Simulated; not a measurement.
# Lattice dynamics of CrTe2 monolayer (2H), part 3 of 3

Aim: the vibrations of CrTe2 monolayer (2H), their spectra, and whether the structure is stable.

DFT PBEsol, scalar-relativistic, plane waves, PAW; PAW set soft_1.

So far. Step 4 (Relaxing to small forces for the phonons): The largest force component left is 0.10 meV/Å, within the tolerances set. Step 5 (Linear response at the zone centre): Before it was imposed, the acoustic sum rule was missed by 1.4e-4 eV/Å² and the charge sum rule by 0.0024 e. Small misses are needed for a sound result but don't prove that mesh and cutoff are converged. The lowest optical mode is real, 108 cm⁻¹.

## 6. Response at finite wavevector (continued)

Interpolated from a 6×6×1 q mesh, with the LO-TO term (at Γ the limit along the path; where Γ stands inside the path, tables give the limit on arrival). Phonon branches along the path, in cm⁻¹:

| point | branch 1 | branch 2 | branch 3 | branch 4 | branch 5 | branch 6 | branch 7 | branch 8 | branch 9 |
| --- | --- | --- | --- | --- | --- | --- | --- | --- | --- |
| Γ | 0 | 0 | 0 | 108 | 108 | 167 | 275 | 275 | 346 |
| halfway | 54 | 59 | 97 | 116 | 137 | 154 | 276 | 287 | 327 |
| M | 81 | 106 | 108 | 124 | 146 | 160 | 268 | 282 | 308 |
| halfway | 76 | 105 | 105 | 134 | 143 | 154 | 257 | 294 | 304 |
| K | 56 | 108 | 119 | 136 | 144 | 145 | 252 | 301 | 301 |
| halfway | 64 | 73 | 95 | 122 | 140 | 152 | 268 | 292 | 322 |
| Γ | 0 | 0 | 0 | 108 | 108 | 167 | 275 | 275 | 346 |

The phonon branches as a text plot (rows in cm⁻¹):

```
    339 |*********                                       ********
    324 |         ****                              *****
    310 |             ***************        *******
    296 | ********              ********************************
    281 |***********************                         ********
    267 |           **************                *******
    252 |                         ****************
    238 |
    224 |
    209 |
    195 |
    180 |
    166 |*******          ******                         ********
    151 |       *****************************************
    137 |       ******            ***********************
    123 |   ****  ****************    *******     ***********
    108 |*********  ***************************          ********
     94 |         **    **                   ************
     79 |       **    **************           *******
     65 |     **  ****              ****   ****     *******
     50 |   **  ****                    ***           *******
     36 |     ****                                       ****
     22 | ******                                           *****
      7 |*****                                               ****
         Γ                   M           K                      Γ
```

Tetrahedra on a 24×24×1 mesh, mean over bins of 5 cm-1. Interpolated from a 6×6×1 q mesh. The phonon density of states by wavenumber; read off at these points:

| wavenumber (cm⁻¹) | phonon density of states (1/cm⁻¹/cell) |
| --- | --- |
| 2 | 0.00245 |
| 18 | 0.00594 |
| 38 | 0.0105 |
| 52 | 0.0150 |
| 68 | 0.0301 |
| 82 | 0.0698 |
| 102 | 0.0926 |
| 118 | 0.0409 |
| 132 | 0.0393 |
| 142 | 0.106 |
| 152 | 0.108 |
| 168 | 0.00455 |
| 182 | 0 |
| 198 | 0 |
| 218 | 0 |
| 232 | 0 |
| 248 | 0 |
| 268 | 0.0427 |
| 282 | 0.0223 |
| 292 | 0.0708 |
| 298 | 0.0356 |
| 312 | 0.0308 |
| 332 | 0.0134 |
| 348 | 0.00119 |

The partial phonon density of states has structure finer than the step of the table below, so its rows give means over 20 cm⁻¹, whole bins alone (the curve runs from -10 to 366 cm⁻¹). Peaks (cm⁻¹: height): Cr 80.0: 0.0114, 103.7: 0.0119, 274.1: 0.0365, 290.7: 0.0607, 307.3: 0.0396; Te 80.0: 0.0535, 106.0: 0.0800, 143.9: 0.101, 153.4: 0.0909.

Phonopy on the run's constants, 19x19x1 mesh, Gaussian sigma 2.7 cm-1. Interpolated from a 6×6×1 q mesh. Table of partial phonon density of states by wavenumber; means over each step; values in 1/cm⁻¹/cell:

| wavenumber (cm⁻¹) | Cr | Te |
| --- | --- | --- |
| 0 | 3.2e-4 | 0.00159 |
| 20 | 0.00106 | 0.00555 |
| 40 | 0.00173 | 0.00961 |
| 60 | 0.00403 | 0.0187 |
| 80 | 0.00760 | 0.0368 |
| 100 | 0.00757 | 0.0522 |
| 120 | 8.2e-4 | 0.0456 |
| 140 | 1.7e-4 | 0.0638 |
| 160 | 1.3e-4 | 0.0426 |
| 180 | 0 | 1.2e-4 |
| 200 | 0 | 0 |
| 220 | 0 | 0 |
| 240 | 4.2e-4 | 1.9e-4 |
| 260 | 0.0238 | 0.00729 |
| 280 | 0.0354 | 0.00663 |
| 300 | 0.0396 | 0.00506 |
| 320 | 0.0200 | 0.00289 |
| 340 | 0.00735 | 0.00136 |

Harmonic thermodynamic functions per atom, from the density of states. Interpolated from a 6×6×1 q mesh. Thermodynamic functions, by row:

| T (K) | F_vib (meV/atom) | S (J/mol-atom/K) | C_V (J/mol-atom/K) |
| --- | --- | --- | --- |
| 0 | 31.68 | 0 | 0 |
| 100 | 26.36 | 12.78 | 15.68 |
| 200 | 5.89 | 25.88 | 21.54 |
| 300 | -25.92 | 35 | 23.28 |
| 400 | -65.87 | 41.81 | 23.97 |
| 500 | -112.1 | 47.2 | 24.3 |
| 600 | -163.4 | 51.65 | 24.49 |
| 700 | -218.9 | 55.43 | 24.61 |
| 800 | -278.1 | 58.72 | 24.68 |
| 900 | -340.5 | 61.63 | 24.73 |
| 1000 | -405.8 | 64.24 | 24.77 |

Symmetry leaves 7 wavevectors to solve. The lowest mode among them, the acoustic zeros apart, lies at q = (0, 0.167, 0) and is real, 29.4 cm⁻¹.

## 7. Another isotope

An isotope changes the mass and not the force constants, so no new electronic calculation is needed; the shifts show which modes move this element.

The same force constants with the mass of Te changed from 127.600 to 129.906 u (phonopy, no LO-TO term). Both lists are sorted by frequency; levels can cross, so a row need not hold one and the same mode. Modes under 3 cm⁻¹ are left out. Isotope shifts, by row:

| q | rank | natural mass (cm⁻¹) | changed mass (cm⁻¹) |
| --- | --- | --- | --- |
| 0 0 0 | 4 | 107.6 | 106.7 |
| 0 0 0 | 5 | 107.6 | 106.7 |
| 0 0 0 | 6 | 166.9 | 165.4 |
| 0 0 0 | 7 | 275.3 | 274.9 |
| 0 0 0 | 8 | 275.3 | 274.9 |
| 0 0 0 | 9 | 346.1 | 345.6 |
| 0 0.1667 0 | 1 | 29.42 | 29.2 |
| 0 0.1667 0 | 2 | 42.23 | 41.92 |
| 0 0.1667 0 | 3 | 71.51 | 70.98 |
| 0 0.1667 0 | 4 | 112 | 111 |
| 0 0.1667 0 | 5 | 126.5 | 125.3 |
| 0 0.1667 0 | 6 | 159.8 | 158.4 |
| 0 0.1667 0 | 7 | 276.6 | 276.2 |
| 0 0.1667 0 | 8 | 289.7 | 289.2 |
| 0 0.1667 0 | 9 | 335.5 | 335 |
| 0 0.3333 0 | 1 | 71.4 | 70.85 |
| 0 0.3333 0 | 2 | 79.47 | 78.85 |
| 0 0.3333 0 | 3 | 108.9 | 108.1 |
| 0 0.3333 0 | 4 | 120.1 | 119 |
| 0 0.3333 0 | 5 | 144.5 | 143.2 |
| 0 0.3333 0 | 6 | 153 | 151.6 |
| 0 0.3333 0 | 7 | 272.6 | 272.2 |
| 0 0.3333 0 | 8 | 283.7 | 283.3 |
| 0 0.3333 0 | 9 | 317.7 | 317.4 |
| 0 -0.5 0 | 1 | 81.17 | 80.54 |
| 0 -0.5 0 | 2 | 105.8 | 105.1 |
| 0 -0.5 0 | 3 | 107.5 | 106.7 |
| 0 -0.5 0 | 4 | 123.7 | 122.6 |
| 0 -0.5 0 | 5 | 145.5 | 144.2 |
| 0 -0.5 0 | 6 | 159.7 | 158.3 |
| 0 -0.5 0 | 7 | 268.4 | 268.1 |
| 0 -0.5 0 | 8 | 281.7 | 281.2 |
| 0 -0.5 0 | 9 | 307.9 | 307.6 |

A mode of this element alone would shift by -0.89 %. The highest zone-centre frequency without the field goes from 346.1 to 345.6 cm⁻¹ (-0.2 %). The product of the frequency ratios over all optical modes at Γ is 0.969; the product rule, (m/m′)^(3k/2) (M′/M)^(3/2) with k = 2 such atoms and M the mass of the cell, gives 0.969.

## 8. Summary of results

| Item | Value |
| --- | --- |
| space group after relaxation (within 0.01 Å) | P-6m2 |
| area per atom | 3.37 Å² |
| gap on the k-mesh | 0.588 eV |
| highest optical mode at the zone centre (no LO-TO term) | 346 cm⁻¹ |
| lowest optical zone-centre mode | 108 cm⁻¹ |
| largest Born charge (third of the trace) | -2.86 e |
| lowest mode on the q mesh (acoustic modes at Γ apart) | 29.4 cm⁻¹ |
| highest frequency on the path or at a solved wavevector | 346 cm⁻¹ |
| zero-point energy per atom | 31.7 meV |
| heat capacity at 300 K | 23.3 J/(mol atoms K) |
| vibrational entropy at 300 K | 35.0 J/(mol atoms K) |
| imaginary modes on the 6×6×1 q mesh | none |

What this shows: The structure is a minimum as far as tested: no mode is imaginary at the 7 irreducible wavevectors of the 6×6×1 mesh, and the softest away from the acoustic zeros lies at 29 cm⁻¹. Without the field, the optical modes at Γ span 108 to 346 cm⁻¹. The highest mode in this list at Γ, 346.1 cm⁻¹, is mostly motion of Cr (83 % of the kinetic energy). The strongest infrared line is at 275 cm⁻¹. Averaged over orientations, the strongest Raman line at 532 nm and 300 K is at 167 cm⁻¹. The tensors are the static, non-resonant ones, while 532 nm light (2.33 eV) lies above the computed gap. On the path and the mesh, the widest gap between branches runs from 167 to 252 cm⁻¹. The phonon runs are without spin polarisation, although Cr often carries a moment. In a sheet or slab the interpolated bending branch near Γ is rough, since the rotational sum rule isn't imposed. Dielectric tensors refer to the cell with its vacuum. Spin-orbit coupling is left out, which can matter for the heavy elements here. The PAW files were made for PBE and serve the other functionals too. The starting cell was built on a prototype and not taken from a measurement. These are harmonic frequencies at zero temperature: anharmonic shifts, linewidths and thermal expansion are left out.

Measured cost of this study's runs, whether or not they are used above (CrTe2, 3 atoms, cutoff 420 eV), all on 8 threads of Arm Neoverse V1, shared host:

| run | level | k-mesh | q-mesh | runs | wall time |
| --- | --- | --- | --- | --- | --- |
| SCF | PBEsol, spin-polarised | 6×6×1 | – | 1 | 4.2 s |
| cell relaxation | PBEsol | 6×6×1 | – | 1 | 8.1 s |
| cell relaxation | PBEsol | 12×12×1 | – | 2 | 8.6 to 16 s each |
| DFPT phonons and Raman tensors | PBEsol | 12×12×1 | – | 1 | 13 min |
| DFPT phonons | PBEsol | 12×12×1 | 6×6×1 | 1 | 11 min |

[Logs are printed without paths, hosts, clocks, repeated set-up lines and the standing remarks that a program may print on its own settings, such as how far it seeks lower states.]

[Hosts, paths, dates, database ids (printed as entryN), source tags and the programs' standing remarks are cut or masked in the printed files.]
